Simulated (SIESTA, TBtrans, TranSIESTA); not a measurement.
# Transport through carbon nanotube (3, 3); a Ca atom over a ring, part 2 of 4

A study of how the conductance of carbon nanotube (3, 3); a Ca atom over a ring changes with the level of theory. The current runs along the third cell vector; the first and last atoms are layers of the leads.

SIESTA 5.4.2, TranSIESTA 5.4.2 and TBtrans 5.4.2; PBE, numerical atomic orbitals (DZP), PseudoDojo norm-conserving files converted to PSML; other levels are named step by step (the session's first sound run).

So far. Step 2 (The electrode): SIESTA lists orbital radii in bohr. The longest on the lead's atoms, 5.44 bohr, is 2.88 Å, so two such orbitals overlap up to 5.75 Å; the nearest atoms of layers two apart are 8.64 Å apart. The projectors of the pseudopotentials let the Hamiltonian reach a little farther than the overlap. Step 3 (Self-consistent junction, 0 V, case PBE, DZP): The open region is not held to a fixed charge; it ends 0.045 electron under neutrality, which can shift levels.

### Step 4. T(E) at 0 V, case PBE, DZP

This step: PBE, numerical atomic orbitals (DZP), PseudoDojo norm-conserving files converted to PSML; open system by non-equilibrium Green functions (TBtrans 5.4.2).

T(E) comes from the Green function of the saved Hamiltonian with both leads attached, energy by energy.

TBT.fdf reads:

```
TS.Voltage 0 eV
%block TBT.k
  1 0 0 0.0
  0 1 0 0.0
  0 0 1 0.0
%endblock TBT.k
%block TBT.Contour.line
  from -2.0125 eV to 2.0125 eV
  delta 0.025 eV
  method mid-rule
%endblock TBT.Contour.line
TBT.T.Bulk true
TBT.DOS.Gf true
TBT.T.Eig 3
TBT.Elecs.Eta 0.0001 eV
TBT.DOS.A true
TBT.Current.Orb true
%include DEV.fdf
```

The run is started by

```
$ OMP_NUM_THREADS=1 mpirun -n 8 tbtrans TBT.fdf > dzp.tbt0.out
```

The program printed:

```text
[set-up: chosen lines alone; mixer, timer, moment and ruler lines and repeats of a warning are left out throughout]
                           *  WELCOME TO TBtrans  *
reinit: Reading from file TBT.fdf
reinit: System Label: DEV
tbt: Number of transport k-points = 1
tbt: Electronic temperature (reference)             =  300.0000 K
tbt: No applied bias
tbt:           >> Electrodes <<
tbt: >> Left
tbt:   Chemical shift                               =    0.000000 eV
tbt:   Electronic temperature                       =  300.000000 K
tbt:   Electrode self-energy imaginary Eta          =  0.1000E-03 eV
tbt: >> Right
tbt:   Chemical shift                               =    0.000000 eV
tbt:   Electronic temperature                       =  300.000000 K
tbt:   Electrode self-energy imaginary Eta          =  0.1000E-03 eV
ts:              >> TBtrans contour <<
 Left principal cell is perfect!
 Right principal cell is perfect!
Region (49): [A]-device
  [ 37 -- 85 ]
  [ 1 -- 36 ]
  [ 37 -- 61 ]
  [ 86 -- 121 ]
  [ 62 -- 85 ]
Region (3): [TRI] device region
tbt: [memory] sum of electrode and sparse: 40.992 MB
tbt: Estimated file size of DEV.TBT_UP.nc: 167.748 MB
[...]
Currents (ensure entire Fermi function window):
Left -> Right, V [V] / I [A]:  0.00000     V /  0.00000     A
Left -> Right, V [V] / P [W]:  0.00000     V /  0.00000     W
[...]
tbt: Estimated file size of DEV.TBT_DN.nc: 167.748 MB
[...]
Currents (ensure entire Fermi function window):
Left -> Right, V [V] / I [A]:  0.00000     V /  0.00000     A
Left -> Right, V [V] / P [W]:  0.00000     V /  0.00000     W
```

Elapsed: 7.5 min, on 8 MPI ranks of Arm Neoverse V2, shared host; peak memory 1.2 GiB.

Numbers from this step:

| Property | Result |
| --- | --- |
| transmission of spin up | 1.859 |
| transmission of spin down | 1.937 |
| open channels, spin up | 1.999 |
| open channels, spin down | 1.999 |
| conductance | 1.876 G₀ |
| thermopower | -1.835 μV/K |

Each spin. Table of transmission by energy, zero at the Fermi level:

```
energy (eV)     up   down
     -2.000  1.000  1.000
     -1.900  1.000  1.000
     -1.800  1.000  1.000
     -1.700  1.000  1.000
     -1.600  0.999  0.999
     -1.500  0.999  0.999
     -1.400  0.999  0.999
     -1.300  0.999  0.999
     -1.200   1.39   1.39
     -1.100   1.80   1.80
     -1.000   1.91   1.92
     -0.900   1.96   1.96
     -0.800   1.98   1.98
     -0.700   1.99   1.99
     -0.600   2.00   2.00
     -0.500   2.00   2.00
     -0.450   2.00   2.00
     -0.400   2.00   2.00
     -0.300   1.98   1.99
     -0.200   1.87   1.99
     -0.100   1.38   1.97
      0.000   1.86   1.94
      0.025   1.87   1.92
      0.100   1.84   1.87
      0.200   1.70   1.70
      0.300   1.27   1.24
      0.400   1.08  0.814
      0.500   1.62  0.862
      0.600   1.83  0.863
      0.625   1.85  0.963
      0.700   1.69   1.06
      0.800   3.38   2.87
      0.900   4.49   4.06
      0.925   4.50   4.16
      1.000   4.08   4.30
      1.100   4.21   4.16
      1.200   4.34   4.05
      1.300   4.44   4.45
      1.400   4.51   4.50
      1.500   4.57   4.56
      1.600   4.62   4.60
      1.700   4.66   4.65
      1.800   4.70   4.68
      1.900   4.73   4.72
      2.000   4.76   4.75
```

Mulliken DOS an atom, spin up over height of the atomic layer and energy from the Fermi level.

Ten even steps from '0' (0.009 states/eV) to '9' (0.490 states/eV), each cell a mean:
```
11111111
11111111
11111111
11111111
11111111
32222234
32323222
31413111
01020100
02020100
00100000
01910000
00200000
00000000
00000000
00000000
00000011
00000000
00000000
00000000
00000000
00000000
```
Columns: height of the atomic layer (Å) from 7.99 to 16.6; rows upwards: energy from the Fermi level (eV) from -2 to 2.

Mulliken DOS an atom, spin down over height of the atomic layer and energy from the Fermi level.

Ten even steps from '_' (0.01 states/eV) to '@' (0.50 states/eV), each cell a mean:
```
................
................
................
................
::::@@::::......
..........::::==
::..::..::::::--
::..==..::......
..::--::....____
__::..::__..____
__..__..________
________________
________________
________________
________________
________________
____________..__
________________
________________
________________
________________
________________
```
Columns: height of the atomic layer (Å) from 7.99 to 16.6; rows upwards: energy from the Fermi level (eV) from -2 to 2.

Each spin. The open channels of the lead, up = down by energy, zero at the Fermi level:

```
energy (eV)  open channels of the lead, up = down
     -2.000                                 1.000
     -1.800                                 1.000
     -1.600                                 1.000
     -1.400                                 1.000
     -1.200                                  2.00
     -1.000                                  2.00
     -0.800                                  2.00
     -0.600                                  2.00
     -0.400                                  2.00
     -0.200                                  2.00
      0.000                                  2.00
      0.200                                  2.00
      0.400                                  2.00
      0.600                                  2.00
      0.800                                  5.99
      1.000                                  6.00
      1.200                                  5.00
      1.400                                  5.00
      1.600                                  5.00
      1.800                                  5.00
      2.000                                  5.00
```

The density of states has structure finer than the step of the table below, so its rows give means over 0.2 eV, whole bins alone (the curve runs from -2 to 2 eV). Peaks (eV: height): up -0.12: 12.0, 0.68: 14.1, 0.75: 7.05, 0.97: 10.8; down 0.68: 8.94, 0.78: 7.59, 1.23: 18.6.

Each spin; device region. The density of states by energy, zero at the Fermi level; means over each step; values in states/eV:

```
energy (eV)     up   down
       -1.8  0.495  0.494
       -1.6  0.504  0.502
       -1.4  0.534  0.532
       -1.2   1.52   1.51
       -1.0   2.06   2.05
       -0.8   1.82   1.81
       -0.6   1.71   1.68
       -0.4   1.78   1.65
       -0.2   5.06   1.71
        0.0   2.92   1.92
        0.2   2.55   2.71
        0.4   3.57   4.68
        0.6   4.62   5.20
        0.8   6.63   6.14
        1.0   8.33   5.84
        1.2   3.70   6.78
        1.4   3.66   3.72
        1.6   3.66   3.66
        1.8   3.70   3.67
```

Table of eigenchannel transmission by energy, zero at the Fermi level:

```
energy (eV)  channel 1 up  channel 2 up  channel 3 up  channel 1 down  channel 2 down  channel 3 down
     -2.000         1.000        1.3e-9       8.6e-10           1.000          1.3e-9         8.8e-10
     -1.800         1.000       2.9e-10       1.9e-10           1.000         3.0e-10         1.9e-10
     -1.600         0.999       2.2e-10       1.0e-10           0.999         1.9e-10         1.0e-10
     -1.400         0.999        3.6e-7       6.1e-11           0.999          2.1e-6         6.2e-11
     -1.200         0.999         0.390       4.3e-11           0.999           0.395         4.4e-11
     -1.000         1.000         0.915       3.7e-11           0.999           0.917         3.8e-11
     -0.800         1.000         0.979       4.0e-11           1.000           0.979         4.0e-11
     -0.600         1.000         0.996       5.3e-11           1.000           0.996         5.3e-11
     -0.400         0.998         0.997       8.9e-11           1.000           0.998         8.9e-11
     -0.200         0.986         0.886       2.0e-10           0.999           0.986         2.0e-10
      0.000         0.944         0.916       6.7e-10           0.995           0.942         6.5e-10
      0.200         0.978         0.724        5.6e-9           0.970           0.732          5.2e-9
      0.400         0.990        0.0900        3.2e-7           0.756          0.0585          4.9e-7
      0.600         1.000         0.833        9.4e-8           0.829          0.0334          7.6e-8
      0.800         1.000         0.993         0.688           1.000           0.737           0.474
      1.000         1.000         0.974         0.888           0.999           0.981           0.889
      1.200         1.000         0.992         0.934           1.000           0.995           0.933
      1.400         1.000         0.997         0.955           0.999           0.998           0.960
      1.600         1.000         0.999         0.970           0.999           0.999           0.972
      1.800         1.000         0.999         0.979           1.000           0.999           0.979
      2.000         1.000         1.000         0.983           1.000           0.999           0.983
```

The conductance is 1.88 G0. The largest eigenchannels at the Fermi level pass 0.99, 0.94, 0.94 and 0.92. By hand: With G0 = 2e²/h = 77.48 µS, G = 1.88 × 77.48 µS = 145 µS, a resistance of 6.88 kΩ. The shot noise follows from the channels: F = ΣT(1 − T)/ΣT = 0.190 / 3.80 = 0.050.

### Step 5. Self-consistent junction, 0 V, case basis SZP

This step: PBE, numerical atomic orbitals (SZP), PseudoDojo norm-conserving files converted to PSML; open system by non-equilibrium Green functions (TranSIESTA 5.4.2).

Changed here: basis SZP. A smaller basis is cheaper as a rule and a larger one more complete; the conductance shows what that is worth. The electrode was run again at this level first.

DEV.fdf reads:

```
SystemLabel DEV
NumberOfAtoms 121
NumberOfSpecies 2
%block ChemicalSpeciesLabel
  1 6 C
  2 20 Ca
%endblock ChemicalSpeciesLabel
LatticeConstant 1.0 Ang
%block LatticeVectors
  12.068000 0.000000 0.000000
  0.000000 12.068000 0.000000
  0.000000 0.000000 24.595121
%endblock LatticeVectors
AtomicCoordinatesFormat Ang
%block AtomicCoordinatesAndAtomicSpecies
  4.122665 6.729669 0.614878 1
  5.017000 7.795496 0.614878 1
  5.017000 4.272504 0.614878 1
  6.387201 4.030901 0.614878 1
  7.592135 7.341430 0.614878 1
  8.068000 6.034000 0.614878 1
  4.000000 6.034000 1.844634 1
  4.475866 4.726570 1.844634 1
  5.680800 8.037099 1.844634 1
  7.051000 7.795496 1.844634 1
  7.051000 4.272504 1.844634 1
  7.945335 5.338331 1.844634 1
  4.122665 6.729669 3.074390 1
  5.017000 7.795496 3.074390 1
  5.017000 4.272504 3.074390 1
  6.387201 4.030901 3.074390 1
  7.592135 7.341430 3.074390 1
  8.068000 6.034000 3.074390 1
  4.000000 6.034000 4.304146 1
  4.475866 4.726570 4.304146 1
  5.680800 8.037099 4.304146 1
  7.051000 7.795496 4.304146 1
  7.051000 4.272504 4.304146 1
  7.945335 5.338331 4.304146 1
  4.122665 6.729669 5.533902 1
  5.017000 7.795496 5.533902 1
  5.017000 4.272504 5.533902 1
  6.387201 4.030901 5.533902 1
  7.592135 7.341430 5.533902 1
  8.068000 6.034000 5.533902 1
[... 85 atom lines left out ...]
  4.000000 6.034000 23.980243 1
  4.475866 4.726570 23.980243 1
  5.680800 8.037099 23.980243 1
  7.051000 7.795496 23.980243 1
  7.051000 4.272504 23.980243 1
  7.945335 5.338331 23.980243 1
%endblock AtomicCoordinatesAndAtomicSpecies
%block DM.InitSpin
  52 0.50
  66 0.50
  70 0.50
%endblock DM.InitSpin
XC.Functional GGA
XC.Authors PBE
PAO.BasisSize SZP
PAO.EnergyShift 0.01 Ry
PAO.SplitNorm 0.15
Mesh.Cutoff 300 Ry
ElectronicTemperature 300 K
Spin polarized
MaxSCFIterations 200
SCF.MustConverge true
SCF.DM.Tolerance 0.002
SCF.H.Tolerance 0.03 eV
TS.SCF.DM.Tolerance 0.0001
TS.SCF.H.Tolerance 2.205e-04 Ry
SCF.Mixer.Method Pulay
SCF.Mixer.Weight 0.05
SCF.Mixer.History 10
WriteMullikenPop 1
%block kgrid.MonkhorstPack
  1 0 0 0.0
  0 1 0 0.0
  0 0 4 0.0
%endblock kgrid.MonkhorstPack
%block TS.Elecs
  Left
  Right
%endblock TS.Elecs
%block TS.Elec.Left
  HS ELEC.TSHS
  DM-init bulk
  chemical-potential Left
  semi-inf-direction -A3
  electrode-position 1
  bulk true
  Eta 0.0001 eV
  Out-of-core true
  tbt.Out-of-core false
%endblock TS.Elec.Left
%block TS.Elec.Right
  HS ELEC.TSHS
  DM-init bulk
  chemical-potential Right
  semi-inf-direction +A3
  electrode-position end -1
  bulk true
  Eta 0.0001 eV
  Out-of-core true
  tbt.Out-of-core false
%endblock TS.Elec.Right
%block TS.ChemPots
  Left
  Right
%endblock TS.ChemPots
%block TS.ChemPot.Left
  mu V/2
  contour.eq
    begin
      C-Left
      T-Left
    end
%endblock TS.ChemPot.Left
%block TS.Contour.C-Left
  part circle
  from -70.0 eV + V/2 to -10 kT + V/2
  points 40
  method g-legendre
%endblock TS.Contour.C-Left
%block TS.Contour.T-Left
  part tail
  from prev to inf
  points 10
  method g-fermi
%endblock TS.Contour.T-Left
%block TS.ChemPot.Right
  mu -V/2
  contour.eq
    begin
      C-Right
      T-Right
    end
%endblock TS.ChemPot.Right
%block TS.Contour.C-Right
  part circle
  from -70.0 eV - V/2 to -10 kT - V/2
  points 40
  method g-legendre
%endblock TS.Contour.C-Right
%block TS.Contour.T-Right
  part tail
  from prev to inf
  points 10
  method g-fermi
%endblock TS.Contour.T-Right
TS.Elecs.Neglect.Principal true
TS.Contours.Eq.Pole 2.5 eV
%block TS.Contours.nEq
  neq
%endblock TS.Contours.nEq
%block TS.Contour.nEq.neq
  part line
  from -|V|/2 - 5 kT to |V|/2 + 5 kT
  delta 0.02 eV
  method mid-rule
%endblock TS.Contour.nEq.neq
SaveElectrostaticPotential true
DM.UseSaveDM true
SolutionMethod transiesta
TS.Voltage 0 eV
TS.SCF.dQ.Converge false
TS.Contours.nEq.Eta 0.005 eV
```

The run is started by

```
$ OMP_NUM_THREADS=1 mpirun -n 8 siesta DEV.fdf > szp.scf0.out
```

The program printed:

```text
[the stored log is cut in its middle, and the cycles with open boundaries fall in the cut; a charge line ahead of the cut is that of the start]
[set-up: chosen lines alone; mixer, timer, moment and ruler lines and repeats of a warning are left out throughout]
                           *  WELCOME TO SIESTA  *
reinit: Reading from file DEV.fdf
reinit: System Label: DEV
Semicore shell(s) with  8 electrons included in the valence for Ca
# WARNING: This information might be incomplete!
siesta: System type = slab
[...]
scf:   18   -20506.895166   -20506.894914   -20506.927963  0.007512 -4.983407  0.045968
   scf:   19   -20506.895214   -20506.895102   -20506.928461  0.007991 -4.984348  0.021984
   scf:   20   -20506.895320   -20506.895209   -20506.928595  0.002114 -4.984299  0.023354
   scf:   21   -20506.896181   -20506.895652   -20506.929136  0.008334 -4.985047  0.027247
   scf:   22   -20506.895957   -20506.895801   -20506.929280  0.001748 -4.985181  0.027035
SCF Convergence by DM+H criterion
max |DM_out - DM_in|         :     0.0017482697
max |H_out - H_in|      (eV) : 
[... cut ...]
[...]
dhscf: Vacuum level (max, mean) =    0.030896   -0.274876 eV
[...]
Job completed
Job completed
```

Wall time 5 min (8 MPI ranks); peak memory 2.9 GiB.

Mulliken moment by element, in μB:

```
element  atoms   mean  spread (r.m.s.)   least  largest
      C    120  0.001            0.003  -0.003    0.017
     Ca      1  0.245            0.000   0.245    0.245
```

The atoms farthest from the mean of their element:

```
atom        x, y, z (Å)  Mulliken moment (μB)
 C54  7.59, 7.34, 10.45                 0.017
 C51  5.02, 7.80, 10.45                 0.014
 C61  7.95, 5.34, 11.68                 0.011
 C48   7.95, 5.34, 9.22                 0.010
 C56  4.00, 6.03, 11.68                 0.009
 C43   4.00, 6.03, 9.22                 0.008
 C52  6.39, 4.03, 10.45                 0.006
 C41   7.59, 7.34, 7.99                 0.006
```

The open region is not held to a fixed charge; it ends 0.16 electron under neutrality, which is much: levels can be shifted. The largest force on an atom between the electrode layers and over 3 Å from them is 6.0 eV/Å, so this geometry lies far from its minimum at this level.

### Step 6. T(E) at 0 V, case basis SZP

This step: PBE, numerical atomic orbitals (SZP), PseudoDojo norm-conserving files converted to PSML; open system by non-equilibrium Green functions (TBtrans 5.4.2).

TBT.fdf is that of step 4.

The run is started by

```
$ OMP_NUM_THREADS=1 mpirun -n 8 tbtrans TBT.fdf > szp.tbt0.out
```

The program printed:

```text
[set-up: chosen lines alone; mixer, timer, moment and ruler lines and repeats of a warning are left out throughout]
                           *  WELCOME TO TBtrans  *
reinit: Reading from file TBT.fdf
reinit: System Label: DEV
tbt: Number of transport k-points = 1
tbt: Electronic temperature (reference)             =  300.0000 K
tbt: No applied bias
tbt:           >> Electrodes <<
tbt: >> Left
tbt:   Chemical shift                               =    0.000000 eV
tbt:   Electronic temperature                       =  300.000000 K
[...]
Right principal cell is perfect!
Region (49): [A]-device
  [ 37 -- 85 ]
  [ 1 -- 36 ]
  [ 37 -- 61 ]
  [ 86 -- 121 ]
  [ 62 -- 85 ]
Region (3): [TRI] device region
tbt: [memory] sum of electrode and sparse: 21.552 MB
tbt: Estimated file size of DEV.TBT_UP.nc: 89.076 MB
[...]
Currents (ensure entire Fermi function window):
Left -> Right, V [V] / I [A]:  0.00000     V /  0.00000     A
Left -> Right, V [V] / P [W]:  0.00000     V /  0.00000     W
[...]
tbt: Estimated file size of DEV.TBT_DN.nc: 89.076 MB
[...]
Currents (ensure entire Fermi function window):
Left -> Right, V [V] / I [A]:  0.00000     V /  0.00000     A
Left -> Right, V [V] / P [W]:  0.00000     V /  0.00000     W
```

Wall time 2.6 min (8 MPI ranks); peak memory 0.78 GiB.

Each spin. The transmission by energy, zero at the Fermi level:

```
energy (eV)     up   down
     -2.000  1.000  1.000
     -1.800  1.000  1.000
     -1.600  0.999  0.999
     -1.400  0.999  0.999
     -1.200   1.55   1.54
     -1.000   1.96   1.96
     -0.800   1.99   1.99
     -0.600   1.99   1.99
     -0.575   1.99   1.99
     -0.400   1.99   1.99
     -0.200   1.94   1.96
      0.000   1.11   1.84
      0.125   1.36   1.54
      0.200   1.16   1.01
      0.400   1.57  0.983
      0.575   1.87   1.73
      0.600   1.50   1.79
      0.800   3.63   3.44
      0.925   4.64   4.51
      1.000   4.40   4.76
      1.200   4.43   4.42
      1.400   4.61   4.59
      1.600   4.71   4.70
      1.800   4.79   4.77
      2.000   4.83   4.82
```

The conductance is 1.53 G0, 18 % under that of the case PBE, DZP. The largest eigenchannels at the Fermi level pass 0.98, 0.87, 0.86 and 0.24.

(Continued in part 3 of 4.)

[Logs are printed without paths, hosts, clocks, repeated set-up lines and the standing remarks that a program may print on its own settings, such as how far it seeks lower states.]

[Hosts, paths, dates, database ids (printed as entryN), source tags and the programs' standing remarks are cut or masked in the printed files.]

[The hand estimate by Mott's formula is printed only where it lies within 25 % of the full integral.]
